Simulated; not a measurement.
**Offsets and T(E) for GaN/AlN**

Aim: the band alignment of GaN/AlN and what a thin layer of the second crystal passes. The lead is GaN zinc blende(001) and the layer set into it AlN zinc blende(001), on a common net of side 3.111 Å (-3.3 % and +0.0 % against typed lattice constants near PBE's). Layer spacings come from each crystal relaxed along the normal on that net, and the joins take bond lengths estimated from both crystals. The first steps treat the bulk crystals alone. PBEsol has lattice constants of its own, so the true strain differs. A measured valence offset exists (0.60 eV, GaN higher) and is compared at the end.

Method: PBEsol DFT, plane waves, PAW files, in the first sound run; inputs show where later runs differ.

**1. The structure**

Symmetry: I-4m2, No. 119, tetragonal system. Conventional cell: a = 3.111 Å, b = 3.111 Å, c = 4.655 Å, α = 90.00°, β = 90.00°, γ = 90.00°. Ga has 4 N at 1.94 Å nearest. Nearest to N lie 4 Ga at 1.94 Å. Farther neighbours and most contacts between anions are not listed.

**2. Relaxing along the normal, strain -0.0331, crystal GaN zinc blende(001)**

The crystal is held to the common net and relaxed along the normal.

The input, input.yaml:

```yaml
crystal:
  lattice:
    - [3.111, 0.0, 0.0]
    - [0.0, 3.111, 0.0]
    - [0.0, 0.0, 4.6552671252]
  atoms:
    - { symbol: Ga, position: [0.0, 0.0, 0.0] }
    - { symbol: "N", position: [0.5, 0.0, 0.25] }
    - { symbol: Ga, position: [0.5, 0.5, 0.5] }
    - { symbol: "N", position: [0.0, 0.5, 0.75] }
kpoints:
  mp_grid: { grid: [8, 8, 6] }
scf:
  occupations: { method: fixed }
  max_iter: 120
hamiltonian:
  xc: pbesol
output: {}
relax:
  f_tol: 0.01
  max_steps: 40
  cell: { fix: [a, b, angles] }
```

Launch:

```sh
dft run input.yaml --threads 8 --pin off --max-ram 16384MiB --backend cpu --events-out ev --progress --plain --runs-dir out
```

Numbers of over 12 decimals in the logs are rounded to 6 here.

Log:

```text
Engine: dft, aarch64-unknown-linux-gnu
Pseudopotentials: kind: paw
Pseudopotential: Ga, paw, valence charge 13, recommended cutoff 420 eV (normal), Ga.paw
Pseudopotential: N, paw, valence charge 5, recommended cutoff 420 eV (normal), N.paw
Functional definition: PBEsol
  exchange = pbesol_x
  correlation = pbesol_c
Crystal: 4 atoms, lattice volume = 45.055 Å³
Basis set: ecut = 420 eV, 895 PW (Γ), exchange–correlation on 48×48×64 points (8 copies of the dense FFT grid, shifted against one another)
Bands: 22, of which v1, the nominal top of the filled ones, is band 18 counted from 1 (17 counted from 0)
Symmetry: 16 space group operations
Space group: I-4m2 (ITA 119), of the structure as read, at distance tolerance 3.6e-5 Å
k-points: 60 of 384 (time reversal used)
Non-local potential: Ga, projectors of the file, l = 0: 2, l = 1: 2, l = 2: 3, l = 3: 1
Non-local potential: N, projectors of the file, l = 0: 2, l = 1: 2, l = 2: 1
PAW form: soft (Blöchl's): semilocal exchange-correlation on the pseudo side does not see the compensation charge
PAW frozen core: Ga, regenerated for the run's functional, and the local potential with it (the file was generated under x = pbe(κ = 0.804, μ = 0.219515), c = pbe(β = 0.066725))
PAW frozen core: N, regenerated for the run's functional, and the local potential with it (the file was generated under x = pbe(κ = 0.804, μ = 0.219515), c = pbe(β = 0.066725))
PAW one-centre angular grid: Ga, 590 points (default); XC on 64 Gauss nodes
PAW one-centre angular grid: N, 110 points (default); XC on 64 Gauss nodes
Initial density: superposition of atomic densities (neutral atoms: chi_scale 0, normalization atom), corrected by the library's trained network
Initial wavefunctions: pseudopotential atomic-orbital guess
Functional: x = pbesol(κ = 0.804, μ = 0.123457), c = pbesol(β = 0.046)
SCF iter   1: F=—  HF=-8245.645648 eV  |F-HF|=—  |Δ(HF+E_count)|=         —  Δρ=1.22e-2  dr2=6.52e-2  ethr=1.77e-3  ⟨swp⟩=4.4  Hψ=4641  notcnv=0  defer=75
preconditioner: auto → none  [insulator: Δε(μ)=1.562 eV  Ē_g=16.497 eV  n_scr=14 (ndim 8)  ℏωp=33.2 eV  f_vac=0.000  ε∞_Penn≈5.0]
SCF iter   2: F=—  HF=-8245.630424 eV  |F-HF|=—  |Δ(HF+E_count)|=   1.52e-2  Δρ=5.31e-3  dr2=1.13e-2  ethr=1.81e-4  ⟨swp⟩=2.2  Hψ=2411  notcnv=0  defer=120
SCF iter   3: F=—  HF=-8245.627098 eV  |F-HF|=—  |Δ(HF+E_count)|=   3.33e-3  Δρ=5.67e-4  dr2=8.44e-5  ethr=3.15e-5  ⟨swp⟩=2.0  Hψ=1837  notcnv=0  defer=120
SCF iter   4: F=—  HF=-8245.627119 eV  |F-HF|=—  |Δ(HF+E_count)|=   2.08e-5  Δρ=2.98e-4  dr2=1.66e-5  ethr=2.34e-7  ⟨swp⟩=2.4  Hψ=2357  notcnv=0  defer=24
SCF iter   5: F=—  HF=-8245.627124 eV  |F-HF|=—  |Δ(HF+E_count)|=   5.33e-6  Δρ=3.31e-5  dr2=1.53e-7  ethr=4.62e-8  ⟨swp⟩=2.0  Hψ=2401  notcnv=0  defer=36
SCF iter   6: F=-8245.627124 eV  HF=-8245.627124 eV  |F-HF|=1.18e-10  |Δ(HF+E_count)|=   2.65e-7  Δρ=4.39e-6  dr2=4.48e-9  ethr=2.78e-10  ⟨swp⟩=4.0  Hψ=4472  notcnv=0
SCF 1 converged in 6 iterations: F = -8245.627124 eV  dr2 = 4.48e-9
  greatest PAW one-centre occupation: 0.995 electrons in one spin orbital (limit 2), on the Ga atom at site 2 (counted from 0), in its partial waves of l = 2
relax step   1: F+E_penalty+E_count = -8245.62712424 eV  Δ(F+E_penalty+E_count) = +0.000e0 eV  max|allowed force component| = 4.510e-17 eV/Å  Δτ_max = 0.0000 Å  P = +1.679 GPa  Ω = 45.055 Å³  fix = [a, b, alpha, beta, gamma]  reactions: a +4.326, b +4.326 GPa  (6 SCF iters, dr2 threshold 1.00e-7 eV, accepted)
Crystal: 4 atoms, lattice volume = 44.723 Å³
Basis set: ecut = 420 eV, 879 PW (Γ), exchange–correlation on 48×48×64 points (8 copies of the dense FFT grid, shifted against one another)
Initial density: handed on by an earlier stage of this run
Initial wavefunctions: those handed on with the density
iter 1 solved again at ethr=3.29e-6 eV; its pass at ethr=3.10e-3 eV (dr2=1.18e-3 eV) is discarded
SCF iter   1: F=—  HF=-8245.633547 eV  |F-HF|=—  |Δ(HF+E_count)|=         —  Δρ=1.62e-3  dr2=1.24e-3  ethr=3.29e-6  ⟨swp⟩=2.1  Hψ=6025  notcnv=0  defer=59
automatic band count: iteration 1 solves 21 bands in place of 22: the levels show a gap, and the empty bands left out lie too high to hold charge; the band table lists the bands solved (type scf.n_extra_bands for more)
preconditioner: auto → none  [insulator: Δε(μ)=1.729 eV  Ē_g=16.070 eV  n_scr=14 (ndim 8)  ℏωp=33.3 eV  f_vac=0.000  ε∞_Penn≈5.3]
SCF iter   2: F=—  HF=-8245.633280 eV  |F-HF|=—  |Δ(HF+E_count)|=   2.66e-4  Δρ=8.33e-4  dr2=2.43e-4  ethr=3.29e-6  ⟨swp⟩=2.0  Hψ=2455  notcnv=0  defer=60
SCF iter   3: F=—  HF=-8245.633244 eV  |F-HF|=—  |Δ(HF+E_count)|=   3.66e-5  Δρ=2.37e-4  dr2=1.48e-5  ethr=6.74e-7  ⟨swp⟩=2.0  Hψ=1740  notcnv=0  defer=13
SCF iter   4: F=—  HF=-8245.633246 eV  |F-HF|=—  |Δ(HF+E_count)|=   2.76e-6  Δρ=5.88e-5  dr2=9.19e-7  ethr=4.11e-8  ⟨swp⟩=2.2  Hψ=2278  notcnv=0  defer=11
SCF iter   5: F=-8245.633246 eV  HF=-8245.633246 eV  |F-HF|=1.19e-8  |Δ(HF+E_count)|=   4.63e-7  Δρ=1.39e-5  dr2=3.33e-8  ethr=1.11e-9  ⟨swp⟩=4.1  Hψ=4764  notcnv=0
SCF 2 converged in 5 iterations: F = -8245.633246 eV  dr2 = 3.33e-8
relax step   2: F+E_penalty+E_count = -8245.63324595 eV  Δ(F+E_penalty+E_count) = -6.122e-3 eV  max|allowed force component| = 8.674e-17 eV/Å  Δτ_max = 0.0000 Å  P = +3.241 GPa  Ω = 44.723 Å³  energy of the carried Pulay correction = +1.081e-3 eV  fix = [a, b, alpha, beta, gamma]  reactions: a +5.480, b +5.480 GPa  (5 SCF iters, dr2 threshold 4.00e-7 eV, accepted)
Crystal: 4 atoms, lattice volume = 44.550 Å³
iter 1 solved again at ethr=9.07e-7 eV; its pass at ethr=3.10e-3 eV (dr2=3.26e-4 eV) is discarded
SCF iter   1: F=—  HF=-8245.634540 eV  |F-HF|=—  |Δ(HF+E_count)|=         —  Δρ=8.49e-4  dr2=3.38e-4  ethr=9.07e-7  ⟨swp⟩=2.1  Hψ=6024  notcnv=0  defer=60
automatic band count: iteration 1 solves 21 bands in place of 22: the levels show a gap, and the empty bands left out lie too high to hold charge; the band table lists the bands solved (type scf.n_extra_bands for more)
preconditioner: auto → none  [insulator: Δε(μ)=1.757 eV  Ē_g=16.097 eV  n_scr=14 (ndim 8)  ℏωp=33.4 eV  f_vac=0.000  ε∞_Penn≈5.3]
SCF iter   2: F=—  HF=-8245.634490 eV  |F-HF|=—  |Δ(HF+E_count)|=   5.04e-5  Δρ=4.37e-4  dr2=6.57e-5  ethr=9.07e-7  ⟨swp⟩=2.0  Hψ=2442  notcnv=0  defer=60
SCF iter   3: F=—  HF=-8245.634474 eV  |F-HF|=—  |Δ(HF+E_count)|=   1.63e-5  Δρ=1.27e-4  dr2=4.10e-6  ethr=1.82e-7  ⟨swp⟩=2.0  Hψ=1687  notcnv=0  defer=60
SCF iter   4: F=—  HF=-8245.634474 eV  |F-HF|=—  |Δ(HF+E_count)|=   9.56e-7  Δρ=3.13e-5  dr2=2.56e-7  ethr=1.11e-9  ⟨swp⟩=3.4  Hψ=5740  notcnv=0
SCF iter   5: F=-8245.634474 eV  HF=-8245.634474 eV  |F-HF|=3.51e-9  |Δ(HF+E_count)|=   1.41e-7  Δρ=7.18e-6  dr2=8.93e-9  ethr=7.12e-10  ⟨swp⟩=4.0  Hψ=4723  notcnv=0
SCF 3 converged in 5 iterations: F = -8245.634474 eV  dr2 = 8.93e-9
relax step   3: F+E_penalty+E_count = -8245.63447433 eV  Δ(F+E_penalty+E_count) = -1.228e-3 eV  max|allowed force component| = 1.475e-16 eV/Å  Δτ_max = 0.0000 Å  P = +4.075 GPa  Ω = 44.550 Å³  energy of the carried Pulay correction = +1.647e-3 eV  fix = [a, b, alpha, beta, gamma]  reactions: a +6.107, b +6.107 GPa  (5 SCF iters, dr2 threshold 4.00e-7 eV, accepted)
[...]
relax step   4: F+E_penalty+E_count = -8245.63287641 eV  Δ(F+E_penalty+E_count) = +1.598e-3 eV  max|allowed force component| = 1.284e-16 eV/Å  Δτ_max = 0.0000 Å  P = +4.026 GPa  Ω = 44.550 Å³  fix = [a, b, alpha, beta, gamma]  reactions: a +6.074, b +6.074 GPa  stress off target by 7.15e-2 GPa on what of the cell is left free  SCF on the basis re-selected at this cell (its energy is not comparable with the rows above)  (5 SCF iters)
[...]
relax step   5: F+E_penalty+E_count = -8245.63291148 eV  Δ(F+E_penalty+E_count) = -3.507e-5 eV  max|allowed force component| = 1.735e-16 eV/Å  Δτ_max = 0.0000 Å  P = +4.074 GPa  Ω = 44.540 Å³  energy of the carried Pulay correction = +3.286e-5 eV  fix = [a, b, alpha, beta, gamma]  reactions: a +6.110, b +6.110 GPa  (4 SCF iters, dr2 threshold 1.28e-8 eV, accepted)
iter 1 solved again at ethr=2.23e-8 eV; its pass at ethr=3.10e-3 eV (dr2=8.03e-6 eV) is discarded
SCF iter   1: F=—  HF=-8245.632809 eV  |F-HF|=—  |Δ(HF+E_count)|=         —  Δρ=4.33e-6  dr2=2.09e-9  ethr=2.23e-8  ⟨swp⟩=3.1  Hψ=8564  notcnv=0  defer=119
preconditioner: auto → none  [insulator: Δε(μ)=1.754 eV  Ē_g=16.612 eV  n_scr=14 (ndim 8)  ℏωp=33.4 eV  f_vac=0.000  ε∞_Penn≈5.0]
SCF iter   2: F=—  HF=-8245.632831 eV  |F-HF|=—  |Δ(HF+E_count)|=   2.21e-5  Δρ=2.64e-6  dr2=1.55e-9  ethr=5.80e-12  ⟨swp⟩=2.3  Hψ=2449  notcnv=0  defer=37
SCF iter   3: F=—  HF=-8245.632831 eV  |F-HF|=—  |Δ(HF+E_count)|=  4.00e-11  Δρ=1.39e-6  dr2=1.44e-10  ethr=4.30e-12  ⟨swp⟩=2.2  Hψ=2130  notcnv=0  defer=37
SCF iter   4: F=-8245.632831 eV  HF=-8245.632831 eV  |F-HF|=1.82e-11  |Δ(HF+E_count)|=  2.44e-10  Δρ=3.87e-7  dr2=1.18e-11  ethr=1.00e-12  ⟨swp⟩=4.0  Hψ=4598  notcnv=0
SCF 6 converged in 4 iterations: F = -8245.632831 eV  dr2 = 1.18e-11
relax step   6: F+E_penalty+E_count = -8245.63283117 eV  Δ(F+E_penalty+E_count) = +8.031e-5 eV  max|allowed force component| = 1.856e-16 eV/Å  Δτ_max = 0.0000 Å  P = +4.073 GPa  Ω = 44.540 Å³  fix = [a, b, alpha, beta, gamma]  reactions: a +6.110, b +6.110 GPa  stress off target by 3.98e-4 GPa on what of the cell is left free  SCF on the basis re-selected at this cell (its energy is not comparable with the rows above)  (4 SCF iters)
basis re-selected at this cell: Δ(F+E_penalty+E_count) = +8.031e-5 eV, ΔP = -0.000 GPa vs the last step (what re-selecting the basis moved, of the pressure what is left beyond the Pulay correction that the steps carried, after the strain that the cell walked since its last selection, with what the two solves' SCF thresholds leave and, on support functions, any second-order correction that the steps lacked; it is no m [...]
SCF converged after 4 iterations
Free energy (F): -8245.632831 eV
Harris-Foulkes:  -8245.632831 eV  (|F-HF|=1.82e-11)
Internal energy: -8245.632831 eV  (E = F + TS)
E sigma→0 (E₀):  -8245.632831 eV
Fermi energy:    10.010458 eV
--- Per-component energies (eV) ---
  E_band       = -3.037276
  E_kinetic    = 495.120383
  E_local      = -3855.403112  (includes V_loc(G=0)·N_el)
  E_nonlocal   = 951.005165
  E_hartree    = 1774.214991
  E_xc         = -256.087760
  E_vxc        = -268.635941  (∫ρ·V_xc dr)
  E_paw        = -4151.643506  (= ΣΔE_a)
  E_vpaw       = -873.553753  (= ΣTr[D̂ρ^β])
  E_aug_tail   = 0.000079  (compensation charges beyond the density's cutoff)
  E_ewald      = -3204.621226
  E_core_change = 1.782153  (= ΣΔE_core)
  E_smearing   = -0.000000  (= −TS)
  E_closure    = 0.000000  (closes the sum)
  Σ components = -8245.632831   (vs F -8245.632831, Δ=0.00e0)
--- Forces (eV/Å), atoms counted from 1 ---
  atom   1  Ga    -0.00000000    -0.00000000    -0.00000000
  atom   2  N      0.00000000    -0.00000000    -0.00000000
  atom   3  Ga    -0.00000000    -0.00000000    -0.00000000
  atom   4  N      0.00000000     0.00000000     0.00000000
  max |Σ_I F_I| component: 1.04e-16 eV/Å
--- Stress (GPa, compression-positive) ---
        6.110150       0.000000       0.000000
        0.000000       6.110150      -0.000000
        0.000000      -0.000000      -0.000398
  P = ⅓ Tr σ = 4.0733 GPa (40.733 kbar)
--- Relaxed structure (4 steps of the walk, 4 accepted, 2 SCFs on fresh bases) ---
  F+E_penalty+E_count = -8245.63283117 eV   max|allowed force component| = 1.856e-16 eV/Å   (the final SCF, on the basis selected at the relaxed cell)
  cell:  # Å, volume = 44.5398 Å³
    - [3.111, 0.0, 0]
    - [0.0, 3.111, 0]
    - [0, 0, 4.602020]
  atoms:
    - { symbol: Ga, position: [0, 0, 0] }
    - { symbol: N, position: [0.5, 0, 0.250000] }
    - { symbol: Ga, position: [0.5, 0.5, 0.500000] }
    - { symbol: N, position: [0, 0.5, 0.750000] }
```

Wall time 6.7 s (8 threads of Arm Neoverse N1, shared host); peak memory 0.45 GiB.

The steps of the relaxation:

```tsv
step	energy less that of the first step (eV)	largest force component (eV/Å)	pressure (GPa)	volume (Å³)
1	0.0000	0.0000	1.68	45.06
2	-0.0061	0.0000	3.24	44.72
3	-0.0073	0.0000	4.07	44.55
4*	-0.0058	0.0000	4.03	44.55
5	-0.0058	0.0000	4.07	44.54
6*	-0.0057	0.0000	4.07	44.54
```

Relaxation steps marked * repeat the geometry before them on a plane-wave basis chosen anew for their cell, so energy and pressure can jump there.

The run keeps the 16 symmetry operations that it works with, so distortions that break them were not tested.

```tsv
conventional cell, symmetrised	before	after	change
a (Å)	3.111	3.111	+0.0 %
b (Å)	3.111	3.111	+0.0 %
c (Å)	4.655	4.602	-1.1 %
volume (Å³/atom)	11.26	11.13	-1.1 %
```

The relaxed structure:

```cif
data_structure
_symmetry_space_group_name_H-M 'P 1'
_symmetry_Int_Tables_number 1
_cell_length_a 3.1110
_cell_length_b 3.1110
_cell_length_c 4.6020
_cell_angle_alpha 90.000
_cell_angle_beta 90.000
_cell_angle_gamma 90.000
_cell_volume 44.54
loop_
_atom_site_label
_atom_site_type_symbol
_atom_site_fract_x
_atom_site_fract_y
_atom_site_fract_z
_atom_site_occupancy
Ga1 Ga 0.00000 0.00000 0.00000 1
N2 N 0.50000 0.00000 0.25000 1
Ga3 Ga 0.50000 0.50000 0.50000 1
N4 N 0.00000 0.50000 0.75000 1
```

This step gave:

```yaml
free_energy: -8245.6328 eV
fermi_energy: 10.01 eV
pressure: 4.073 GPa
```

The cell shrank by 1.1 % in volume.

**3. Band edges, strain -0.0331, crystal GaN zinc blende(001)**

The band edges of this cell are searched, off the mesh as well.

input.yaml: that of step 2 with these lines changed.

```diff
@@ -4,3 +4,3 @@
     - [0.0, 3.111, 0.0]
-    - [0.0, 0.0, 4.6552671252]
+    - [0.0, 0.0, 4.6020195431]
   atoms:
@@ -12,2 +12,3 @@
   mp_grid: { grid: [8, 8, 6] }
+  band_path: { path: [VBM, CBM], npoints: 24 }
 scf:
@@ -17,6 +18,7 @@
   xc: pbesol
-output: {}
-relax:
-  f_tol: 0.01
-  max_steps: 40
-  cell: { fix: [a, b, angles] }
+output:
+  eigenvalues: true
+checkpoint:
+  write: GaN.run
+  compress: false
+  write_wavefunctions: false
```

Log:

```text
[...]
Crystal: 4 atoms, lattice volume = 44.540 Å³
Basis set: ecut = 420 eV, 879 PW (Γ)
Bands: 22, of which v1, the nominal top of the filled ones, is band 18 counted from 1 (17 counted from 0)
Symmetry: 16 space group operations
[...]
k-points: 60 of 384 (time reversal used)
[...]
SCF iter   1: F=—  HF=-8245.650990 eV  |F-HF|=—  |Δ(HF+E_count)|=         —  Δρ=1.21e-2  dr2=6.34e-2  ethr=1.77e-3  ⟨swp⟩=4.4  Hψ=4628  notcnv=0  defer=91
[...]
SCF iter   6: F=-8245.632829 eV  HF=-8245.632829 eV  |F-HF|=5.00e-10  |Δ(HF+E_count)|=   2.55e-7  Δρ=4.09e-6  dr2=3.58e-9  ethr=2.78e-10  ⟨swp⟩=4.1  Hψ=4132  notcnv=0
SCF 1 converged in 6 iterations: F = -8245.632829 eV  dr2 = 3.58e-9
[...]
NSCF: frozen V_eff on 40 k-points
[...]
SCF converged after 6 iterations
Free energy (F): -8245.632829 eV
[...]
Internal energy: -8245.632829 eV  (E = F + TS)
E sigma→0 (E₀):  -8245.632829 eV
Fermi energy:    10.010468 eV
[...]
--- Band table (eV; the first three rows and the last of 60) ---
  k-point 0: bands = [... 14 lower, 7.3453, 9.7782, 10.0105, 10.0105, 11.7646, 13.3807, 17.1333, 20.2797]
  k-point 1: bands = [... 14 lower, 7.4951, 8.9767, 9.7879, 9.7879, 12.5676, 13.6033, 17.2115, 19.8160]
  k-point 2: bands = [... 14 lower, 7.9182, 7.9182, 9.2254, 9.2254, 13.7716, 14.1537, 17.3687, 18.6304]
  k-point 59: bands = [... 14 lower, 6.0830, 6.0830, 6.1180, 6.1180, 15.8834, 15.8834, 18.4517, 18.4517]
```

Run time: 3.5 s. Hardware: 8 threads; peak memory 0.43 GiB; 23 s of CPU time.

The column dr2 measures how far the density is from self-consistency, as an energy; F and HF (Harris–Foulkes) agree once it is small.

This step gave:

- gap on the k-mesh: 1.754 eV
- gap on path: 1.754 eV, by band count; negative where bands overlap
- edge places on path: 0, 0 1/A along the path

Levels at VBM (eV): -6.71, -2.67, -2.67, -0.23, 0.00, 0.00, 1.75, 3.37, 7.12.

The searched edges give 1.75 eV, as on the mesh.

(Part 1 of 5 ends here.)

[Logs are printed without paths, hosts, clocks, repeated set-up lines and the standing remarks that a program may print on its own settings, such as how far it seeks lower states.]

[Hosts, paths, dates, database ids (printed as entryN), source tags and the programs' standing remarks are cut or masked in the printed files.]
